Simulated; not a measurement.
# TiO2 (Rutile, P4_2/mnm): zone-centre modes against carrier density

Aim: how far do free carriers move the optical modes of TiO2 (Rutile, P4_2/mnm)?

Calculated with an electronic-structure code; DFT LDA, scalar-relativistic, plane waves, PAW; PAW set soft_1.

### 1. Starting point

Symmetry: P4_2/mnm, No. 136, tetragonal system. The conventional cell has a = 4.592 Å, b = 4.592 Å, c = 2.957 Å, α = 90.00°, β = 90.00°, γ = 90.00°. O has 3 Ti at 1.95 to 1.98 Å nearest. Nearest to Ti lie 6 O at 1.95 to 1.98 Å. Farther neighbours and most contacts between anions are not listed.

### 2. Relaxation

Harmonic phonons are second derivatives at a point where the forces vanish, and they are wanted at zero stress, so atoms and cell are relaxed first.

Input file input.yaml:

```yaml
crystal:
  lattice:
    - [4.5922, 0.0, 0.0]
    - [0.0, 4.5922, 0.0]
    - [0.0, 0.0, 2.9574]
  atoms:
    - { symbol: O, position: [0.30496, 0.30496, 0.0] }
    - { symbol: O, position: [0.19504, 0.80496, 0.5] }
    - { symbol: O, position: [0.69504, 0.69504, 0.0] }
    - { symbol: O, position: [0.80496, 0.19504, 0.5] }
    - { symbol: Ti, position: [0.0, 0.0, 0.0] }
    - { symbol: Ti, position: [0.5, 0.5, 0.5] }
kpoints:
  mp_grid: { grid: [6, 6, 10] }
hamiltonian:
  xc: lda
  pseudopotentials: { kind: paw, paw: { folder: soft_1 }, xc_functional: pbe }
scf:
  occupations: { method: gaussian, width: 0.02 }
output:
  forces: true
  stress: true
  eigenvalues: true
  write_density: true
  write_potential: true
  elf: true
  volumetric_format: npy
relax:
  adjacent_minimum: "off"
  f_tol: 0.005
  max_steps: 80
  cell: { stress_tol: 0.05 }
```

Started as:

```console
$ dft run input.yaml --threads 8 --pin off --max-ram 16384MiB --backend cpu --events-out ev --progress --plain --runs-dir out
```

Numbers of over 12 decimals in the logs are rounded to 6 here.

Log:

```text
Engine: dft, aarch64-unknown-linux-gnu
Pseudopotentials: kind: paw
Pseudopotential: O, paw, valence charge 6, recommended cutoff 420 eV (normal), soft_1/O.paw
Pseudopotential: Ti, paw, valence charge 12, recommended cutoff 420 eV (normal), soft_1/Ti.paw
Functional definition: SPW92
  exchange = slater_x
  correlation = pw_c
Crystal: 6 atoms, lattice volume = 62.367 Å³
Basis set: ecut = 420 eV, 1217 PW (Γ)
Bands: 30, of which v1, the nominal top of the filled ones, is band 24 counted from 1 (23 counted from 0)
Symmetry: 16 space group operations
Space group: P42/mnm (ITA 136), of the structure as read, at distance tolerance 4.0e-5 Å
k-points: 60 of 360
Non-local potential: O, projectors of the file, l = 0: 2, l = 1: 2, l = 2: 1
Non-local potential: Ti, projectors of the file, l = 0: 3, l = 1: 2, l = 2: 3, l = 3: 1
PAW form: soft (Blöchl's): semilocal exchange-correlation on the pseudo side does not see the compensation charge
PAW frozen core: O, regenerated for the run's functional, and the local potential with it (the file was generated under x = pbe(κ = 0.804, μ = 0.219515), c = pbe(β = 0.066725))
PAW frozen core: Ti, regenerated for the run's functional, and the local potential with it (the file was generated under x = pbe(κ = 0.804, μ = 0.219515), c = pbe(β = 0.066725))
PAW one-centre angular grid: O, 110 points (default); XC on 64 Gauss nodes
PAW one-centre angular grid: Ti, 590 points (default); XC on 64 Gauss nodes
Initial density: superposition of atomic densities (chi_scale 0.1, normalization cell, long waves kept (reshape's long-wave potential 0.00 eV rms))
Initial wavefunctions: pseudopotential atomic-orbital guess
Functional: x = slater, c = lda
SCF iter   1: F=—  HF=-7130.627013 eV  |F-HF|=—  |Δ(HF+E_count)|=         —  Δρ=5.37e-2  dr2=1.66e0  ethr=3.10e-3  ⟨swp⟩=5.7  Hψ=6274  notcnv=0
preconditioner: auto → Resta (q_TF=auto, 2.612 Å⁻¹)  ε∞=8.8  [insulator: Δε(μ)=1.909 eV  Ē_g=9.503 eV  σ=0.020 eV  W_gap=1.00  n_scr=18 (ndim 8)  ℏωp=26.6 eV  f_vac=0.000  D(μ)=0.00/eV (n_scr^D=0)  ε∞_Penn≈8.8]
SCF iter   2: F=—  HF=-7130.474653 eV  |F-HF|=—  |Δ(HF+E_count)|=   1.52e-1  Δρ=3.09e-2  dr2=5.43e-1  ethr=3.10e-3  ⟨swp⟩=2.0  Hψ=2509  notcnv=0  defer=88
SCF iter   3: F=—  HF=-7130.371379 eV  |F-HF|=—  |Δ(HF+E_count)|=   1.03e-1  Δρ=5.38e-3  dr2=2.50e-2  ethr=1.13e-3  ⟨swp⟩=2.1  Hψ=2772  notcnv=0  defer=94
SCF iter   4: F=—  HF=-7130.366651 eV  |F-HF|=—  |Δ(HF+E_count)|=   4.73e-3  Δρ=1.83e-3  dr2=2.56e-3  ethr=5.20e-5  ⟨swp⟩=2.0  Hψ=2731  notcnv=0  defer=94
SCF iter   5: F=—  HF=-7130.366644 eV  |F-HF|=—  |Δ(HF+E_count)|=   7.57e-6  Δρ=4.04e-4  dr2=8.34e-5  ethr=5.33e-6  ⟨swp⟩=2.0  Hψ=2224  notcnv=0  defer=94
SCF iter   6: F=—  HF=-7130.366651 eV  |F-HF|=—  |Δ(HF+E_count)|=   7.49e-6  Δρ=9.64e-5  dr2=5.91e-6  ethr=1.74e-7  ⟨swp⟩=2.0  Hψ=2715  notcnv=0  defer=94
SCF iter   7: F=—  HF=-7130.366652 eV  |F-HF|=—  |Δ(HF+E_count)|=   5.09e-7  Δρ=2.35e-5  dr2=3.55e-7  ethr=1.23e-8  ⟨swp⟩=2.1  Hψ=2342  notcnv=0  defer=94
SCF iter   8: F=-7130.366652 eV  HF=-7130.366652 eV  |F-HF|=5.06e-10  |Δ(HF+E_count)|=   2.86e-8  Δρ=3.48e-6  dr2=5.59e-9  ethr=2.08e-10  ⟨swp⟩=11.3  Hψ=10918  notcnv=0
SCF 1 converged in 8 iterations: F = -7130.366652 eV  dr2 = 5.59e-9
  greatest PAW one-centre occupation: 0.998 electrons in one spin orbital (limit 2), on the Ti atom at site 5 (counted from 0), in its partial waves of l = 0
relax step   1: F+E_penalty+E_count = -7130.36665172 eV  Δ(F+E_penalty+E_count) = +0.000e0 eV  max|allowed force component| = 1.992e-2 eV/Å  Δτ_max = 0.0000 Å  P = -7.854 GPa  Ω = 62.367 Å³  (8 SCF iters, dr2 threshold 1.00e-7 eV, accepted)
Crystal: 6 atoms, lattice volume = 60.940 Å³
Basis set: ecut = 420 eV, 1177 PW (Γ)
Initial density: handed on by an earlier stage of this run
Initial wavefunctions: those handed on with the density
iter 1 solved again at ethr=1.97e-5 eV; its pass at ethr=3.10e-3 eV (dr2=9.44e-3 eV) is discarded
SCF iter   1: F=—  HF=-7130.421645 eV  |F-HF|=—  |Δ(HF+E_count)|=         —  Δρ=4.60e-3  dr2=9.99e-3  ethr=1.97e-5  ⟨swp⟩=1.0  Hψ=10012  notcnv=0
preconditioner: auto → Resta (q_TF=auto, 2.622 Å⁻¹)  ε∞=9.0  [insulator: Δε(μ)=1.868 eV  Ē_g=9.506 eV  σ=0.020 eV  W_gap=1.00  n_scr=18 (ndim 8)  ℏωp=26.9 eV  f_vac=0.004  D(μ)=0.00/eV (n_scr^D=0)  ε∞_Penn≈9.0]
SCF iter   2: F=—  HF=-7130.419423 eV  |F-HF|=—  |Δ(HF+E_count)|=   2.22e-3  Δρ=1.39e-3  dr2=1.25e-3  ethr=1.97e-5  ⟨swp⟩=2.0  Hψ=2932  notcnv=0
SCF iter   3: F=—  HF=-7130.419124 eV  |F-HF|=—  |Δ(HF+E_count)|=   2.99e-4  Δρ=4.75e-4  dr2=1.81e-4  ethr=2.59e-6  ⟨swp⟩=2.0  Hψ=2674  notcnv=0
SCF iter   4: F=—  HF=-7130.419081 eV  |F-HF|=—  |Δ(HF+E_count)|=   4.29e-5  Δρ=8.58e-5  dr2=4.59e-6  ethr=3.77e-7  ⟨swp⟩=2.7  Hψ=2790  notcnv=0
iter 5 did not close the SCF: its close was put off for the readings that it lacked (scf_convergence_deferred on its scf_iter line)
SCF iter   5: F=-7130.419082 eV  HF=-7130.419082 eV  |F-HF|=1.97e-8  |Δ(HF+E_count)|=   7.35e-7  Δρ=1.59e-5  dr2=1.76e-7  ethr=9.56e-9  ⟨swp⟩=2.3  Hψ=2747  notcnv=0
SCF iter   6: F=-7130.419082 eV  HF=-7130.419082 eV  |F-HF|=1.97e-9  |Δ(HF+E_count)|=   3.23e-8  Δρ=4.13e-6  dr2=7.95e-9  ethr=3.68e-10  ⟨swp⟩=5.0  Hψ=10182  notcnv=0
SCF 2 converged in 6 iterations: F = -7130.419082 eV  dr2 = 7.95e-9
relax step   2: F+E_penalty+E_count = -7130.41908224 eV  Δ(F+E_penalty+E_count) = -5.243e-2 eV  max|allowed force component| = 2.168e-2 eV/Å  Δτ_max = 0.0060 Å  P = -2.148 GPa  Ω = 60.940 Å³  energy of the carried Pulay correction = +5.551e-3 eV  (6 SCF iters, dr2 threshold 6.00e-7 eV, accepted)
Crystal: 6 atoms, lattice volume = 60.390 Å³
Basis set: ecut = 420 eV, 1161 PW (Γ)
iter 1 solved again at ethr=4.71e-6 eV; its pass at ethr=3.10e-3 eV (dr2=2.26e-3 eV) is discarded
SCF iter   1: F=—  HF=-7130.425246 eV  |F-HF|=—  |Δ(HF+E_count)|=         —  Δρ=2.05e-3  dr2=2.04e-3  ethr=4.71e-6  ⟨swp⟩=2.4  Hψ=9634  notcnv=0
preconditioner: auto → Resta (q_TF=auto, 2.626 Å⁻¹)  ε∞=9.0  [insulator: Δε(μ)=1.882 eV  Ē_g=9.556 eV  σ=0.020 eV  W_gap=1.00  n_scr=18 (ndim 8)  ℏωp=27.0 eV  f_vac=0.004  D(μ)=0.00/eV (n_scr^D=0)  ε∞_Penn≈9.0]
SCF iter   2: F=—  HF=-7130.424818 eV  |F-HF|=—  |Δ(HF+E_count)|=   4.27e-4  Δρ=5.91e-4  dr2=2.20e-4  ethr=4.25e-6  ⟨swp⟩=2.1  Hψ=2426  notcnv=0
SCF iter   3: F=—  HF=-7130.424765 eV  |F-HF|=—  |Δ(HF+E_count)|=   5.33e-5  Δρ=1.95e-4  dr2=2.73e-5  ethr=4.57e-7  ⟨swp⟩=2.0  Hψ=2480  notcnv=0
SCF iter   4: F=—  HF=-7130.424759 eV  |F-HF|=—  |Δ(HF+E_count)|=   6.23e-6  Δρ=3.49e-5  dr2=6.61e-7  ethr=5.69e-8  ⟨swp⟩=2.5  Hψ=2700  notcnv=0
iter 5 did not close the SCF: its close was put off for the readings that it lacked (scf_convergence_deferred on its scf_iter line)
SCF iter   5: F=-7130.424759 eV  HF=-7130.424759 eV  |F-HF|=1.34e-8  |Δ(HF+E_count)|=   8.99e-8  Δρ=8.16e-6  dr2=5.14e-8  ethr=1.38e-9  ⟨swp⟩=2.7  Hψ=3129  notcnv=0
SCF iter   6: F=-7130.424759 eV  HF=-7130.424759 eV  |F-HF|=1.03e-10  |Δ(HF+E_count)|=   4.66e-9  Δρ=1.88e-6  dr2=2.51e-9  ethr=1.07e-10  ⟨swp⟩=5.4  Hψ=9819  notcnv=0
SCF 3 converged in 6 iterations: F = -7130.424759 eV  dr2 = 2.51e-9
relax step   3: F+E_penalty+E_count = -7130.42475898 eV  Δ(F+E_penalty+E_count) = -5.677e-3 eV  max|allowed force component| = 1.684e-2 eV/Å  Δτ_max = 0.0005 Å  P = +0.163 GPa  Ω = 60.390 Å³  energy of the carried Pulay correction = +7.722e-3 eV  (6 SCF iters, dr2 threshold 6.00e-7 eV, accepted)
[...]
relax step   4: F+E_penalty+E_count = -7130.42469201 eV  Δ(F+E_penalty+E_count) = +6.698e-5 eV  max|allowed force component| = 5.557e-3 eV/Å  Δτ_max = 0.0006 Å  P = +0.013 GPa  Ω = 60.420 Å³  energy of the carried Pulay correction = +7.605e-3 eV  (6 SCF iters, dr2 threshold 1.02e-7 eV, accepted)
[...]
relax step   5: F+E_penalty+E_count = -7130.42472102 eV  Δ(F+E_penalty+E_count) = -2.901e-5 eV  max|allowed force component| = 3.535e-5 eV/Å  Δτ_max = 0.0004 Å  P = -0.001 GPa  Ω = 60.415 Å³  energy of the carried Pulay correction = +7.624e-3 eV  (6 SCF iters, accepted)
[...]
relax step   6: F+E_penalty+E_count = -7130.41833102 eV  Δ(F+E_penalty+E_count) = +6.390e-3 eV  max|allowed force component| = 2.476e-4 eV/Å  Δτ_max = 0.0000 Å  P = -0.189 GPa  Ω = 60.415 Å³  stress off target by 2.20e-1 GPa  SCF on the basis re-selected at this cell (its energy is not comparable with the rows above)  (6 SCF iters)
[...]
relax step   7: F+E_penalty+E_count = -7130.41853014 eV  Δ(F+E_penalty+E_count) = -1.991e-4 eV  max|allowed force component| = 2.169e-6 eV/Å  Δτ_max = 0.0002 Å  P = -0.002 GPa  Ω = 60.371 Å³  energy of the carried Pulay correction = +1.729e-4 eV  (6 SCF iters, dr2 threshold 1.22e-7 eV, accepted)
iter 1 solved again at ethr=4.17e-8 eV; its pass at ethr=3.10e-3 eV (dr2=2.00e-5 eV) is discarded
SCF iter   1: F=—  HF=-7130.418319 eV  |F-HF|=—  |Δ(HF+E_count)|=         —  Δρ=8.38e-6  dr2=6.77e-9  ethr=4.17e-8  ⟨swp⟩=3.4  Hψ=11493  notcnv=0
preconditioner: auto → Resta (q_TF=auto, 2.626 Å⁻¹)  ε∞=9.0  [insulator: Δε(μ)=1.862 eV  Ē_g=9.547 eV  σ=0.020 eV  W_gap=1.00  n_scr=18 (ndim 8)  ℏωp=27.0 eV  f_vac=0.007  D(μ)=0.00/eV (n_scr^D=0)  ε∞_Penn≈9.0]
SCF iter   2: F=—  HF=-7130.418318 eV  |F-HF|=—  |Δ(HF+E_count)|=   2.21e-7  Δρ=3.88e-6  dr2=1.23e-9  ethr=1.41e-11  ⟨swp⟩=2.5  Hψ=3289  notcnv=0
SCF iter   3: F=—  HF=-7130.418318 eV  |F-HF|=—  |Δ(HF+E_count)|=  3.11e-10  Δρ=1.19e-6  dr2=1.25e-10  ethr=2.57e-12  ⟨swp⟩=1.0  Hψ=1800  notcnv=0
iter 4 did not close the SCF: its close was put off for the readings that it lacked (scf_convergence_deferred on its scf_iter line)
SCF iter   4: F=-7130.418318 eV  HF=-7130.418318 eV  |F-HF|=9.09e-13  |Δ(HF+E_count)|=  3.55e-11  Δρ=3.46e-8  dr2=1.13e-12  ethr=1.00e-12  ⟨swp⟩=1.0  Hψ=1800  notcnv=0
iter 5 did not close the SCF: its close was put off for the readings that it lacked (scf_convergence_deferred on its scf_iter line)
SCF iter   5: F=-7130.418318 eV  HF=-7130.418318 eV  |F-HF|=1.82e-12  |Δ(HF+E_count)|=  9.09e-13  Δρ=1.11e-8  dr2=1.10e-13  ethr=1.00e-12  ⟨swp⟩=1.0  Hψ=1800  notcnv=0
iter 6 did not close the SCF: its close was put off for the readings that it lacked (scf_convergence_deferred on its scf_iter line)
SCF iter   6: F=-7130.418318 eV  HF=-7130.418318 eV  |F-HF|=9.09e-13  |Δ(HF+E_count)|=    0.00e0  Δρ=3.07e-9  dr2=7.22e-15  ethr=1.00e-12  ⟨swp⟩=1.0  Hψ=1800  notcnv=0
iter 7 did not close the SCF: its close was put off for the readings that it lacked (scf_convergence_deferred on its scf_iter line)
SCF iter   7: F=-7130.418318 eV  HF=-7130.418318 eV  |F-HF|=0.00e0  |Δ(HF+E_count)|=    0.00e0  Δρ=5.64e-10  dr2=2.00e-16  ethr=1.00e-12  ⟨swp⟩=1.0  Hψ=1800  notcnv=0
SCF iter   8: F=-7130.418318 eV  HF=-7130.418318 eV  |F-HF|=1.82e-12  |Δ(HF+E_count)|=    0.00e0  Δρ=1.38e-10  dr2=8.49e-18  ethr=1.00e-12  ⟨swp⟩=2.0  Hψ=4086  notcnv=0
SCF 8 converged in 8 iterations: F = -7130.418318 eV  dr2 = 8.49e-18
relax step   8: F+E_penalty+E_count = -7130.41831845 eV  Δ(F+E_penalty+E_count) = +2.117e-4 eV  max|allowed force component| = 1.551e-5 eV/Å  Δτ_max = 0.0000 Å  P = -0.004 GPa  Ω = 60.371 Å³  stress off target by 4.55e-3 GPa  SCF on the basis re-selected at this cell (its energy is not comparable with the rows above)  (8 SCF iters)
basis re-selected at this cell: Δ(F+E_penalty+E_count) = +2.117e-4 eV, ΔP = -0.003 GPa vs the last step (what re-selecting the basis moved, of the pressure what is left beyond the Pulay correction that the steps carried, after the strain that the cell walked since its last selection, with what the two solves' SCF thresholds leave and, on support functions, any second-order correction that the steps lacked; it is no m [...]
SCF converged after 8 iterations
Free energy (F): -7130.418318 eV
Harris-Foulkes:  -7130.418318 eV  (|F-HF|=1.82e-12)
Internal energy: -7130.418318 eV  (E = F + TS)
E sigma→0 (E₀):  -7130.418318 eV
Fermi energy:    10.114724 eV
--- Per-component energies (eV) ---
  E_band       = -382.271991
  E_kinetic    = 1230.204318
  E_local      = -3144.930777  (includes V_loc(G=0)·N_el)
  E_nonlocal   = 340.281619
  E_hartree    = 1183.333560
  E_xc         = -513.811345
  E_vxc        = -654.709354  (∫ρ·V_xc dr)
  E_paw        = -2590.028336  (= ΣΔE_a)
  E_vpaw       = -519.788008  (= ΣTr[D̂ρ^β])
  E_aug_tail   = 0.003091  (compensation charges beyond the density's cutoff)
  E_ewald      = -3636.510035
  E_core_change = 1.039587  (= ΣΔE_core)
  E_smearing   = -0.000000  (= −TS)
  E_closure    = 0.000000  (closes the sum)
  Σ components = -7130.418318   (vs F -7130.418318, Δ=0.00e0)
--- Forces (eV/Å), atoms counted from 1 ---
  atom   1  O      0.00001551     0.00001551     0.00000000
  atom   2  O     -0.00001551     0.00001551     0.00000000
  atom   3  O     -0.00001551    -0.00001551     0.00000000
  atom   4  O      0.00001551    -0.00001551     0.00000000
  atom   5  Ti     0.00000000    -0.00000000     0.00000000
  atom   6  Ti     0.00000000     0.00000000     0.00000000
  max |Σ_I F_I| component: 4.34e-19 eV/Å
--- Stress (GPa, compression-positive) ---
       -0.004548       0.000000       0.000000
        0.000000      -0.004548       0.000000
        0.000000       0.000000      -0.004045
  P = ⅓ Tr σ = -0.0044 GPa (-0.044 kbar)
--- Band table (eV; the first three rows and the last of 60) ---
  k-point 0: bands = [... 20 lower, 8.5053, 8.7254, 8.7254, 9.1838, 11.0456, 11.3268, 11.6316, 11.7470, ... 2 higher]
  k-point 1: bands = [... 20 lower, 8.0508, 8.5102, 8.5102, 9.1333, 11.3300, 11.4450, 11.5571, 11.8858, ... 2 higher]
  k-point 2: bands = [... 20 lower, 7.1786, 7.9689, 7.9689, 8.9031, 11.4446, 11.6726, 11.8531, 12.2213, ... 2 higher]
  k-point 59: bands = [... 20 lower, 7.8082, 7.8082, 8.5105, 8.5105, 11.8373, 11.8373, 12.4617, 12.4617, ... 2 higher]
--- Relaxed structure (6 steps of the walk, 6 accepted, 2 SCFs on fresh bases) ---
  F+E_penalty+E_count = -7130.41831845 eV   max|allowed force component| = 1.551e-5 eV/Å   (the final SCF, on the basis selected at the relaxed cell)
  cell:  # Å, volume = 60.3710 Å³
    - [4.548969, 0, 0.0]
    - [0, 4.548969, 0.0]
    - [0.0, 0.0, 2.917444]
  atoms:
    - { symbol: O, position: [0.303944, 0.303944, 0.0] }
    - { symbol: O, position: [0.196056, 0.803944, 0.5] }
    - { symbol: O, position: [0.696056, 0.696056, 0.0] }
    - { symbol: O, position: [0.803944, 0.196056, 0.5] }
    - { symbol: Ti, position: [0, 0, 0.0] }
    - { symbol: Ti, position: [0.5, 0.5, 0.5] }
```

It took 6.3 s on 8 threads of Arm Neoverse V2, shared host; peak memory 0.48 GiB; 45 s of CPU time.

Relaxation path:

```csv
step,energy less that of the first step (eV),largest force component (eV/Å),pressure (GPa),volume (Å³)
1,0.0000,0.0199,-7.85,62.37
2,-0.0524,0.0217,-2.15,60.94
3,-0.0581,0.0168,0.16,60.39
4,-0.0580,0.0056,0.01,60.42
5,-0.0581,0.0000,0.00,60.42
6*,-0.0517,0.0002,-0.19,60.42
7,-0.0519,0.0000,0.00,60.37
8*,-0.0517,0.0000,0.00,60.37
```

Relaxation steps marked * repeat the geometry before them on a plane-wave basis chosen anew for their cell, so energy and pressure can jump there.

The run keeps the 16 symmetry operations that it works with, so distortions that break them were not tested.

```csv
"conventional cell, symmetrised",before,after,change
a (Å),4.592,4.549,-0.9 %
b (Å),4.592,4.549,-0.9 %
c (Å),2.957,2.917,-1.4 %
volume (Å³/atom),10.39,10.06,-3.2 %
```

Final coordinates:

```xyz
6
Lattice="4.5490 0.0000 0.0000 0.0000 4.5490 0.0000 0.0000 0.0000 2.9174" Properties=species:S:1:pos:R:3 pbc="T T T"
O     1.3826    1.3826    0.0000
O     0.8919    3.6571    1.4587
O     3.1663    3.1663    0.0000
O     3.6571    0.8919    1.4587
Ti    0.0000    0.0000    0.0000
Ti    2.2745    2.2745    1.4587
```

This step gave:

```
pressure          : -0.004380 GPa
gap on the k-mesh : 1.862 eV
volume per atom   : 10.06 Å³
```

Electrostatic potential energy in the ab plane at fractional z = 0.000, with atoms of O and Ti within 0.2 Å of it. With pseudopotentials it is smooth inside the atoms' cores, unlike the true potential.

Ten even steps from '0' (-35 eV) to '9' (16 eV), each cell a mean:
```
00379999998620
12589999987742
56889999632576
88999998300278
99999998300389
99999998633699
99999888888999
99975688999999
99720168999999
99610059999999
77621279999887
24666799999853
01479999998620
00279999998510
```
Columns run along a (4.5 Å; values clipped at the 3rd and 97th percentile), rows up along b (4.5 Å). Atoms in or near the plane, at fractional coordinates: O at (0.30, 0.30), O at (0.70, 0.70), Ti at (0.00, 0.00).

ELF in the ab plane at fractional z = 0.000, with atoms of O and Ti within 0.2 Å of it. It is the smooth field of the valence electrons, not physical close to the nuclei.

Values, 14 rows by 14 columns, each cell a mean:
```
0.70 0.72 0.43 0.06 0.03 0.03 0.02 0.08 0.26 0.36 0.26 0.18 0.59 0.74
0.65 0.51 0.19 0.05 0.04 0.03 0.07 0.32 0.63 0.73 0.68 0.36 0.34 0.59
0.20 0.12 0.05 0.05 0.04 0.04 0.18 0.58 0.80 0.79 0.79 0.74 0.36 0.18
0.05 0.04 0.05 0.05 0.04 0.05 0.30 0.70 0.78 0.52 0.49 0.79 0.68 0.26
0.05 0.03 0.03 0.04 0.04 0.06 0.28 0.66 0.78 0.54 0.52 0.79 0.73 0.36
0.03 0.02 0.04 0.10 0.15 0.13 0.16 0.45 0.75 0.78 0.78 0.80 0.63 0.26
0.02 0.09 0.29 0.51 0.58 0.47 0.23 0.19 0.45 0.66 0.70 0.58 0.32 0.08
0.06 0.31 0.64 0.78 0.79 0.75 0.53 0.23 0.16 0.28 0.30 0.18 0.07 0.02
0.12 0.51 0.79 0.75 0.61 0.72 0.75 0.47 0.13 0.06 0.05 0.04 0.03 0.03
0.11 0.49 0.80 0.66 0.38 0.61 0.79 0.58 0.15 0.04 0.04 0.04 0.04 0.03
0.09 0.26 0.68 0.77 0.66 0.75 0.78 0.51 0.10 0.04 0.05 0.05 0.05 0.06
0.51 0.35 0.30 0.68 0.80 0.79 0.64 0.29 0.04 0.03 0.05 0.05 0.19 0.43
0.73 0.69 0.35 0.26 0.49 0.51 0.31 0.09 0.02 0.03 0.04 0.12 0.51 0.72
0.60 0.73 0.51 0.09 0.11 0.12 0.06 0.02 0.03 0.05 0.05 0.20 0.65 0.70
```
Columns run along a (4.5 Å), rows up along b (4.5 Å). Atoms in or near the plane, at fractional coordinates: O at (0.30, 0.30), O at (0.70, 0.70), Ti at (0.00, 0.00).

Valence density in the ab plane at fractional z = 0.000, with atoms of O and Ti within 0.2 Å of it. It is the smooth field of the valence electrons, not physical close to the nuclei.

Ten even steps from '_' (0 e/Å³) to '@' (11 e/Å³), each cell a mean:
```
%%==..__________________::**
--..____________________..::
________________..::::..____
________________::++**::____
________________::++++::____
________________..::::..____
____________________________
________....________________
______--==--..______________
____..==**==..______________
______--==--________________
....____..________________..
**--..__________________..==
@@**..__________________--%%
```
Columns run along a (4.5 Å), rows up along b (4.5 Å). Atoms in or near the plane, at fractional coordinates: O at (0.30, 0.30), O at (0.70, 0.70), Ti at (0.00, 0.00).

In this step the volume went from 10.39 to 10.06 Å³/atom.

(Part 1 of 3 ends here.)

[Logs are printed without paths, hosts, clocks, repeated set-up lines and the standing remarks that a program may print on its own settings, such as how far it seeks lower states.]

[Hosts, paths, dates, database ids (printed as entryN), source tags and the programs' standing remarks are cut or masked in the printed files.]
